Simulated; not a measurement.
# 1T-SnS2 monolayer in a perpendicular field

Wanted: the out-of-plane response of the 1T-SnS2 monolayer. A positive field points along +c.

Calculated with an electronic-structure code; plane-wave DFT, r2SCAN-D4, built-in PAW (set soft_1); PAW set soft_1, in the first sound run; inputs show where later runs differ.

### 1. Set-up

The cell holds 3 atoms: 2 S and 1 Sn. Cell: a = 3.700 Å, b = 3.700 Å, c = 34.615 Å, α = 90.0°, β = 90.0°, γ = 120.0°. Vacuum lies along c.

### 2. Relaxation

The starting cell is a guess, so the in-plane lattice and the atoms are relaxed first, with the slab cut off from its images along the normal.

Input file input.yaml:

```yaml
crystal:
  lattice:
    - [3.7, 0.0, 0.0]
    - [-1.85, 3.204293994, 0.0]
    - [0.0, 0.0, 34.6151668408]
  atoms:
    - { symbol: S, position: [0.6666666667, 0.3333333333, 0.4737807585] }
    - { symbol: Sn, position: [0.0, 0.0, 0.5] }
    - { symbol: S, position: [0.3333333333, 0.6666666667, 0.5262192415] }
  periodic: [true, true, false]
kpoints:
  mp_grid: { grid: [12, 12, 1] }
hamiltonian:
  xc: r2scan
  dispersion: d4
  pseudopotentials: { kind: paw, paw: { folder: soft_1 } }
scf:
  occupations: { method: fermi_dirac, width: 0.05 }
  convergence: { dr2_threshold: 1.0e-09 }
relax:
  f_tol: 0.004
  max_steps: 90
  cell: {}
output:
  write_potential: true
  write_density: true
  volumetric_format: npy
```

The run is started by

```
dft run input.yaml --threads 4 --pin off --max-ram 6144MiB --backend cpu --events-out ev --progress --plain --runs-dir out
```

Numbers of over 12 decimals in the logs are rounded to 6 here.

The program printed:

```text
Warning: relax.cell: scf.convergence.dr2_threshold = 1e-9 eV is looser than the 2.1490253459e-10 eV advised for a relaxation that steers and ends on the stress (1e-10 eV for each atom of the cell: 3, times the square of relax.cell.stress_2d_tol = 0.05 N/m over 11.8 Å (the atoms' height at the walk's start and 5 Å past either face), 4.232e-2 GPa, over a crystal's default 0.05). What an SCF threshold leaves in a stress goes as its square root, and in the free energy as the threshold itself, and one threshold admits the most on a small cell: [figures from the program's tests cut] Set scf.convergence.dr2_threshold to 2.1490253459e-10 eV or tighter. [rest of the remark cut]
Engine: dft, aarch64-unknown-linux-gnu
Pseudopotentials: kind: paw
Pseudopotential: S, paw, valence charge 6, recommended cutoff 500 eV (meta_gga), soft_1/S.paw
Pseudopotential: Sn, paw, valence charge 14, recommended cutoff 500 eV (meta_gga), soft_1/Sn.paw
Functional definition: r2SCAN
  parameter k0 = 0.174
  parameter k1 = 0.065
  parameter a1 = 4.9479
  exchange = r2scan_x(k0 = k0, k1 = k1, a1 = a1)
  correlation = r2scan_c
Crystal: 3 atoms, lattice volume = 410.394 Å³
Basis set: ecut = 500 eV, 10471 PW (Γ), exchange–correlation on 108×108×1024 points (64 copies of the dense FFT grid, shifted against one another)
Bands: 17, of which v1, the nominal top of the filled ones, is band 13 counted from 1 (12 counted from 0)
Symmetry: 12 space group operations
Space group: P-3m1 (ITA 164), of the structure as read, at distance tolerance 7.4e-5 Å
k-points: 19 of 144
Non-local potential: S, projectors of the file, l = 0: 2, l = 1: 2, l = 2: 1
Non-local potential: Sn, projectors of the file, l = 0: 2, l = 1: 2, l = 2: 2, l = 3: 1
PAW form: soft (Blöchl's): semilocal exchange-correlation on the pseudo side does not see the compensation charge
PAW frozen core: S, regenerated for the run's functional (the file was generated under x = pbe(κ = 0.804, μ = 0.219515), c = pbe(β = 0.066725))
PAW frozen core: Sn, regenerated for the run's functional (the file was generated under x = pbe(κ = 0.804, μ = 0.219515), c = pbe(β = 0.066725))
PAW one-centre angular grid: S, 302 points (default); XC on 160 Gauss nodes
PAW one-centre angular grid: Sn, 590 points (default); XC on 160 Gauss nodes
Initial density: superposition of atomic densities (neutral atoms: chi_scale 0, normalization atom)
Initial wavefunctions: pseudopotential atomic-orbital guess
Functional: x = r2scan, c = r2scan; τ floored in thin density (d = 2e-4 eV/Å³)
SCF iter   1: F=—  HF=-7848.834976 eV  |F-HF|=—  |Δ(HF+E_count)|=         —  Δρ=2.10e-2  dr2=2.27e0  dr2_τ=1.25e-1  ethr=3.10e-3  ⟨swp⟩=18.7  Hψ=4046  notcnv=0
preconditioner: auto → Resta (q_TF=auto, 1.723 Å⁻¹)  ε∞=1.3  [insulator: Δε(μ)=2.707 eV  Ē_g=17.640 eV  σ=0.050 eV  W_gap=1.00  n_scr=18 (ndim 8)  ℏωp=9.3 eV  f_vac=0.821  D(μ)=0.00/eV (n_scr^D=0)  ε∞_Penn≈1.3  vacuum switching on, ρ_ref=2.3e-2 e/Å³]
SCF iter   2: F=—  HF=-7848.429901 eV  |F-HF|=—  |Δ(HF+E_count)|=   4.05e-1  Δρ=8.47e-3  dr2=1.57e-1  dr2_τ=1.10e-2  ethr=3.10e-3  ⟨swp⟩=4.9  Hψ=1068  notcnv=0
SCF iter   3: F=—  HF=-7848.477162 eV  |F-HF|=—  |Δ(HF+E_count)|=   4.73e-2  Δρ=3.20e-3  dr2=2.21e-2  dr2_τ=6.39e-4  ethr=6.04e-4  ⟨swp⟩=3.9  Hψ=701  notcnv=0
SCF iter   4: F=—  HF=-7848.484902 eV  |F-HF|=—  |Δ(HF+E_count)|=   7.74e-3  Δρ=2.36e-4  dr2=3.11e-4  dr2_τ=1.31e-5  ethr=8.48e-5  ⟨swp⟩=3.6  Hψ=722  notcnv=0
SCF iter   5: F=—  HF=-7848.484934 eV  |F-HF|=—  |Δ(HF+E_count)|=   3.15e-5  Δρ=8.21e-5  dr2=3.30e-5  dr2_τ=1.79e-6  ethr=1.20e-6  ⟨swp⟩=3.7  Hψ=811  notcnv=0
SCF iter   6: F=—  HF=-7848.484934 eV  |F-HF|=—  |Δ(HF+E_count)|=   5.21e-7  Δρ=2.09e-5  dr2=1.19e-6  dr2_τ=3.21e-8  ethr=1.27e-7  ⟨swp⟩=3.7  Hψ=706  notcnv=0
SCF iter   7: F=—  HF=-7848.484990 eV  |F-HF|=—  |Δ(HF+E_count)|=   5.58e-5  Δρ=7.19e-6  dr2=1.92e-7  dr2_τ=7.85e-9  ethr=4.58e-9  ⟨swp⟩=3.6  Hψ=865  notcnv=0
SCF iter   8: F=—  HF=-7848.484990 eV  |F-HF|=—  |Δ(HF+E_count)|=   7.68e-8  Δρ=1.51e-6  dr2=8.42e-9  dr2_τ=1.83e-10  ethr=7.38e-10  ⟨swp⟩=2.9  Hψ=693  notcnv=0
SCF iter   9: F=-7848.484990 eV  HF=-7848.484990 eV  |F-HF|=2.24e-10  |Δ(HF+E_count)|=   2.06e-9  Δρ=2.53e-7  dr2=3.33e-10  dr2_τ=3.24e-11  ethr=3.85e-12  ⟨swp⟩=15.7  Hψ=3268  notcnv=0
SCF 1 converged in 9 iterations: F = -7848.484990 eV  dr2 = 3.33e-10
  greatest PAW one-centre occupation: 0.993 electrons in one spin orbital (limit 2), on the Sn atom at site 1 (counted from 0), in its partial waves of l = 2
relax step   1: F+E_penalty+E_count = -7848.48499015 eV  Δ(F+E_penalty+E_count) = +0.000e0 eV  max|allowed force component| = 6.376e0 eV/Å  Δτ_max = 0.0000 Å  P = +24.484 N/m  Ω = 410.394 Å³  fix = [c, alpha, beta]  reactions: c +0.000 N/m  (9 SCF iters, accepted)
Crystal: 3 atoms, lattice volume = 418.631 Å³
Basis set: ecut = 500 eV, 10567 PW (Γ), exchange–correlation on 108×108×1024 points (64 copies of the dense FFT grid, shifted against one another)
Initial density: handed on by an earlier stage of this run
Initial wavefunctions: those handed on with the density
iter 1 solved again at ethr=8.82e-4 eV; its pass at ethr=3.10e-3 eV (dr2=2.29e-1 eV) is discarded
SCF iter   1: F=—  HF=-7850.827471 eV  |F-HF|=—  |Δ(HF+E_count)|=         —  Δρ=5.34e-3  dr2=2.29e-1  dr2_τ=3.51e-1  ethr=8.82e-4  ⟨swp⟩=2.1  Hψ=3375  notcnv=0
preconditioner: auto → Resta (q_TF=auto, 1.717 Å⁻¹)  ε∞=1.4  [insulator: Δε(μ)=2.341 eV  Ē_g=11.100 eV  σ=0.050 eV  W_gap=1.00  n_scr=18 (ndim 8)  ℏωp=7.3 eV  f_vac=0.819  D(μ)=0.00/eV (n_scr^D=0)  ε∞_Penn≈1.4  vacuum switching on, ρ_ref=8.9e-3 e/Å³]
SCF iter   2: F=—  HF=-7850.735060 eV  |F-HF|=—  |Δ(HF+E_count)|=   9.24e-2  Δρ=2.70e-3  dr2=2.57e-2  dr2_τ=1.85e-3  ethr=8.82e-4  ⟨swp⟩=6.7  Hψ=951  notcnv=0
SCF iter   3: F=—  HF=-7850.730477 eV  |F-HF|=—  |Δ(HF+E_count)|=   4.58e-3  Δρ=1.56e-3  dr2=4.13e-3  dr2_τ=2.28e-4  ethr=9.88e-5  ⟨swp⟩=3.2  Hψ=738  notcnv=0
SCF iter   4: F=—  HF=-7850.732721 eV  |F-HF|=—  |Δ(HF+E_count)|=   2.24e-3  Δρ=2.84e-4  dr2=8.07e-4  dr2_τ=2.11e-5  ethr=1.59e-5  ⟨swp⟩=3.3  Hψ=684  notcnv=0
SCF iter   5: F=—  HF=-7850.732559 eV  |F-HF|=—  |Δ(HF+E_count)|=   1.62e-4  Δρ=8.21e-5  dr2=6.87e-5  dr2_τ=7.48e-7  ethr=3.10e-6  ⟨swp⟩=3.5  Hψ=647  notcnv=0
SCF iter   6: F=—  HF=-7850.732548 eV  |F-HF|=—  |Δ(HF+E_count)|=   1.12e-5  Δρ=2.39e-5  dr2=5.37e-6  dr2_τ=1.14e-7  ethr=2.64e-7  ⟨swp⟩=3.9  Hψ=777  notcnv=0
SCF iter   7: F=—  HF=-7850.732547 eV  |F-HF|=—  |Δ(HF+E_count)|=   8.72e-7  Δρ=3.74e-6  dr2=6.09e-8  dr2_τ=1.62e-9  ethr=2.07e-8  ⟨swp⟩=3.4  Hψ=648  notcnv=0
[...]
SCF iter   5: F=—  HF=-7851.768202 eV  |F-HF|=—  |Δ(HF+E_count)|=   6.42e-5  Δρ=1.03e-4  dr2=8.94e-5  dr2_τ=7.34e-7  ethr=2.21e-6  ⟨swp⟩=3.1  Hψ=675  notcnv=0
SCF iter   6: F=—  HF=-7851.768194 eV  |F-HF|=—  |Δ(HF+E_count)|=   7.14e-6  Δρ=2.18e-5  dr2=5.38e-6  dr2_τ=1.19e-7  ethr=3.44e-7  ⟨swp⟩=3.5  Hψ=640  notcnv=0
SCF iter   7: F=—  HF=-7851.768193 eV  |F-HF|=—  |Δ(HF+E_count)|=   1.88e-6  Δρ=2.49e-6  dr2=6.84e-8  dr2_τ=7.35e-10  ethr=2.07e-8  ⟨swp⟩=3.2  Hψ=589  notcnv=0
SCF iter   8: F=—  HF=-7851.768244 eV  |F-HF|=—  |Δ(HF+E_count)|=   5.14e-5  Δρ=4.80e-7  dr2=1.21e-9  dr2_τ=6.10e-11  ethr=2.63e-10  ⟨swp⟩=3.8  Hψ=798  notcnv=0
SCF iter   9: F=-7851.768244 eV  HF=-7851.768244 eV  |F-HF|=3.42e-10  |Δ(HF+E_count)|=  7.11e-10  Δρ=1.82e-7  dr2=5.70e-10  dr2_τ=3.67e-12  ethr=3.85e-12  ⟨swp⟩=13.1  Hψ=2754  notcnv=0
SCF 3 converged in 9 iterations: F = -7851.768244 eV  dr2 = 5.70e-10
relax step   3: F+E_penalty+E_count = -7851.76824404 eV  Δ(F+E_penalty+E_count) = -1.036e0 eV  max|allowed force component| = 1.592e0 eV/Å  Δτ_max = 0.1946 Å  P = +1.728 N/m  Ω = 417.088 Å³  energy of the carried Pulay correction = -1.103e-4 eV  fix = [c, alpha, beta]  reactions: c +0.000 N/m  (9 SCF iters, accepted)
[...]
relax step   4: F+E_penalty+E_count = -7852.00857845 eV  Δ(F+E_penalty+E_count) = -2.403e-1 eV  max|allowed force component| = 1.821e-1 eV/Å  Δτ_max = 0.1732 Å  P = -0.894 N/m  Ω = 406.317 Å³  energy of the carried Pulay correction = +6.807e-5 eV  fix = [c, alpha, beta]  reactions: c -0.000 N/m  (10 SCF iters, accepted)
[...]
relax step   5: F+E_penalty+E_count = -7852.01320919 eV  Δ(F+E_penalty+E_count) = -4.631e-3 eV  max|allowed force component| = 3.192e-2 eV/Å  Δτ_max = 0.0101 Å  P = -0.395 N/m  Ω = 404.242 Å³  energy of the carried Pulay correction = +1.030e-4 eV  fix = [c, alpha, beta]  reactions: c -0.000 N/m  (7 SCF iters, accepted)
[...]
relax step   6: F+E_penalty+E_count = -7852.01417804 eV  Δ(F+E_penalty+E_count) = -9.689e-4 eV  max|allowed force component| = 8.252e-3 eV/Å  Δτ_max = 0.0004 Å  P = -0.024 N/m  Ω = 401.774 Å³  energy of the carried Pulay correction = +1.447e-4 eV  fix = [c, alpha, beta]  reactions: c -0.000 N/m  (7 SCF iters, accepted)
[...]
relax step   7: F+E_penalty+E_count = -7852.01419922 eV  Δ(F+E_penalty+E_count) = -2.118e-5 eV  max|allowed force component| = 9.618e-4 eV/Å  Δτ_max = 0.0011 Å  P = +0.001 N/m  Ω = 401.479 Å³  energy of the carried Pulay correction = +1.497e-4 eV  fix = [c, alpha, beta]  reactions: c +0.000 N/m  (6 SCF iters, accepted)
Initial wavefunctions: pseudopotential atomic-orbital guess (no wavefunctions were taken with the density)
iter 1 solved again at ethr=3.16e-6 eV; its pass at ethr=3.10e-3 eV (dr2=8.21e-4 eV) is discarded
SCF iter   1: F=—  HF=-7852.014020 eV  |F-HF|=—  |Δ(HF+E_count)|=         —  Δρ=6.66e-6  dr2=1.52e-7  dr2_τ=8.76e-8  ethr=3.16e-6  ⟨swp⟩=4.6  Hψ=4910  notcnv=0
eigensolver tolerance schedule: the retry pair's looser diagonalisation over-reported the residual by 5411.96 of it (diagonalisation noise at an unbounded share of the residual, at the tolerance the schedule requests for it); recorded, not acted on — ethr = c·dr2/N_el stays at c = 1.0e-1
preconditioner: auto → Resta (q_TF=auto, 1.729 Å⁻¹)  ε∞=1.5  [insulator: Δε(μ)=1.973 eV  Ē_g=10.556 eV  σ=0.050 eV  W_gap=1.00  n_scr=18 (ndim 8)  ℏωp=7.4 eV  f_vac=0.802  D(μ)=0.00/eV (n_scr^D=0)  ε∞_Penn≈1.5  vacuum switching on, ρ_ref=8.1e-3 e/Å³]
SCF iter   2: F=—  HF=-7852.014071 eV  |F-HF|=—  |Δ(HF+E_count)|=   5.14e-5  Δρ=4.54e-6  dr2=2.01e-7  dr2_τ=1.21e-8  ethr=5.84e-10  ⟨swp⟩=6.1  Hψ=1250  notcnv=0
SCF iter   3: F=—  HF=-7852.014071 eV  |F-HF|=—  |Δ(HF+E_count)|=   2.87e-8  Δρ=2.68e-6  dr2=3.75e-8  dr2_τ=4.06e-9  ethr=5.84e-10  ⟨swp⟩=2.2  Hψ=405  notcnv=0
SCF iter   4: F=—  HF=-7852.014071 eV  |F-HF|=—  |Δ(HF+E_count)|=   1.40e-8  Δρ=6.64e-7  dr2=1.28e-9  dr2_τ=3.08e-10  ethr=1.44e-10  ⟨swp⟩=3.4  Hψ=562  notcnv=0
SCF iter   5: F=-7852.014071 eV  HF=-7852.014071 eV  |F-HF|=3.47e-10  |Δ(HF+E_count)|=   2.01e-9  Δρ=2.16e-7  dr2=3.51e-10  dr2_τ=1.60e-11  ethr=3.85e-12  ⟨swp⟩=18.6  Hψ=3285  notcnv=0
SCF 8 converged in 5 iterations: F = -7852.014071 eV  dr2 = 3.51e-10
relax step   8: F+E_penalty+E_count = -7852.01407101 eV  Δ(F+E_penalty+E_count) = +1.282e-4 eV  max|allowed force component| = 9.797e-4 eV/Å  Δτ_max = 0.0000 Å  P = -0.001 N/m  Ω = 401.479 Å³  fix = [c, alpha, beta]  reactions: c -0.000 N/m  stress off target by 1.06e-3 N/m on what of the cell is left free  SCF on the basis re-selected at this cell (its energy is not comparable with the rows above)  (5 SCF iters)
basis re-selected at this cell: Δ(F+E_penalty+E_count) = +1.282e-4 eV, ΔP = -0.002 N/m vs the last step (what re-selecting the basis moved, of the pressure what is left beyond the Pulay correction that the steps carried, after the strain that the cell walked since its last selection, with what the two solves' SCF thresholds leave and, on support functions, any second-order correction that the steps lacked; it is no m [...]
WARN: The output density's exchange-correlation potential varies sharply where the density is thin. Do not read a vacuum level from v_tot or v_xc, or from such a field of the output density. On a cell that repeats whose density bears no net charge and no dipole along the vacuum's axis use v_es (v_loc + v_h of the components); under efield.dipole_correction with no amplitude use v_es + v_field, which holds any externa [...]
SCF converged after 5 iterations
Free energy (F): -7852.014071 eV
Harris-Foulkes:  -7852.014071 eV  (|F-HF|=3.47e-10)
Internal energy: -7852.014071 eV  (E = F + TS)
E sigma→0 (E₀):  -7852.014071 eV
Fermi energy:    -6.097511 eV
--- Per-component energies (eV) ---
  E_band       = -477.053220
  E_kinetic    = 378.116751
  E_local      = -40108.044698  (includes V_loc(G=0)·N_el)
  E_nonlocal   = 213.292235
  E_hartree    = 19822.507845
  E_xc         = -281.933395
  E_vxc        = -261.421952  (∫ρ·V_xc dr)
  E_paw        = -5631.929948  (= ΣΔE_a)
  E_vpaw       = -358.034065  (= ΣTr[D̂ρ^β])
  E_aug_tail   = 0.000095  (compensation charges beyond the density's cutoff)
  E_vtau       = 14.021087  (kinetic-family band-sum trace: ∫τ·v_τ [+ j·A + Jᵃ·Aᵃ] dr)
  E_ewald      = 17755.710322
  E_disp       = -0.249066  (pairwise vdW)
  E_core_change = 0.515788  (= ΣΔE_core)
  E_smearing   = -0.000000  (= −TS)
  E_closure    = 0.000000  (closes the sum)
  Σ components = -7852.014071   (vs F -7852.014071, Δ=0.00e0)
--- Forces (eV/Å), atoms counted from 1 ---
  atom   1  S     -0.00000000    -0.00000000    -0.00097973
  atom   2  Sn     0.00000000     0.00000000     0.00000000
  atom   3  S      0.00000000     0.00000000     0.00097973
  max |Σ_I F_I| component: 0.00e0 eV/Å
--- 2D stress c σ (N/m, compression-positive) ---
       -0.001057      -0.000000      -0.000000
       -0.000000      -0.001057      -0.000000
       -0.000000      -0.000000      -0.000000
  P = ½ c Tr σ = -0.0011 N/m
--- Band table (eV; the first three rows and the last of 19) ---
  k-point 0: bands = [... 9 lower, -7.6284, -7.6284, -7.2211, -7.2211, -4.1289, -2.7131, -1.1827, -1.1827]
  k-point 1: bands = [... 9 lower, -7.9007, -7.8679, -7.5031, -7.1437, -3.8512, -2.3148, -1.2707, -0.9963]
  k-point 2: bands = [... 9 lower, -8.3096, -8.1893, -7.8119, -7.1163, -3.6844, -1.8291, -0.8253, -0.5479]
  k-point 18: bands = [... 9 lower, -10.7540, -10.3426, -7.7383, -7.7383, -3.9662, -0.2769, -0.2769, 1.1409]
--- Relaxed structure (7 steps of the walk, 7 accepted, 1 SCFs on fresh bases) ---
  F+E_penalty+E_count = -7852.01407101 eV   max|allowed force component| = 9.797e-4 eV/Å   (the final SCF, on the basis selected at the relaxed cell)
  cell:  # Å, volume = 401.4790 Å³
    - [3.659594, 0, 0]
    - [-1.829797, 3.169301, 0]
    - [0, 0, 34.6151668408]
  atoms:
    - { symbol: S, position: [0.666667, 0.333333, 0.457701] }
    - { symbol: Sn, position: [0, 0, 0.5] }
    - { symbol: S, position: [0.333333, 0.666667, 0.542299] }
```

The job ended after 59 s (4 threads of Arm Neoverse V1, shared host; peak memory 1.4 GiB; 3.5 min of CPU time).

The steps of the relaxation:

| step | energy less that of the first step (eV) | largest force component (eV/Å) | volume (Å³) |
| --- | --- | --- | --- |
| 1 | 0.0000 | 6.3758 | 410.39 |
| 2 | -2.2476 | 3.7780 | 418.63 |
| 3 | -3.2833 | 1.5920 | 417.09 |
| 4 | -3.5236 | 0.1821 | 406.32 |
| 5 | -3.5282 | 0.0319 | 404.24 |
| 6 | -3.5292 | 0.0083 | 401.77 |
| 7 | -3.5292 | 0.0010 | 401.48 |
| 8* | -3.5291 | 0.0010 | 401.48 |

Relaxation steps marked * repeat the geometry before them on a plane-wave basis chosen anew for their cell, so energy and pressure can jump there.

The run keeps the 12 symmetry operations that it works with, so distortions that break them were not tested.

| cell as run | before | after | change |
| --- | --- | --- | --- |
| a (Å) | 3.700 | 3.660 | -1.1 % |
| b (Å) | 3.700 | 3.660 | -1.1 % |

The atoms that moved most (Å, along periodic axes as changes of fractional coordinates times the final cell, across vacuum about the mean position):

| atom | dx | dy | dz | length |
| --- | --- | --- | --- | --- |
| S1 | 0.000 | 0.000 | -0.557 | 0.557 |
| S3 | 0.000 | 0.000 | 0.557 | 0.557 |

Final coordinates:

```xyz
3
Lattice="3.6596 0.0000 0.0000 -1.8298 3.1693 0.0000 0.0000 0.0000 34.6152" Properties=species:S:1:pos:R:3
S     1.8298    1.0564   15.8434
Sn    0.0000    0.0000   17.3076
S     0.0000    2.1129   18.7718
```

Numbers from this step:

| Property | Result |
| --- | --- |
| gap on the k-mesh | 1.973 eV |

The lattice constant a goes from 3.700 to 3.660 Å.

(Continued in part 2 of 4.)

[Logs are printed without paths, hosts, clocks, repeated set-up lines and the standing remarks that a program may print on its own settings, such as how far it seeks lower states.]

[Hosts, paths, dates, database ids (printed as entryN), source tags and the programs' standing remarks are cut or masked in the printed files.]

[Maps of the electrostatic potential energy from the program leave out the sawtooth potential of an applied field or a dipole correction, so their vacuum need not be flat; planar profiles and work functions include it.]
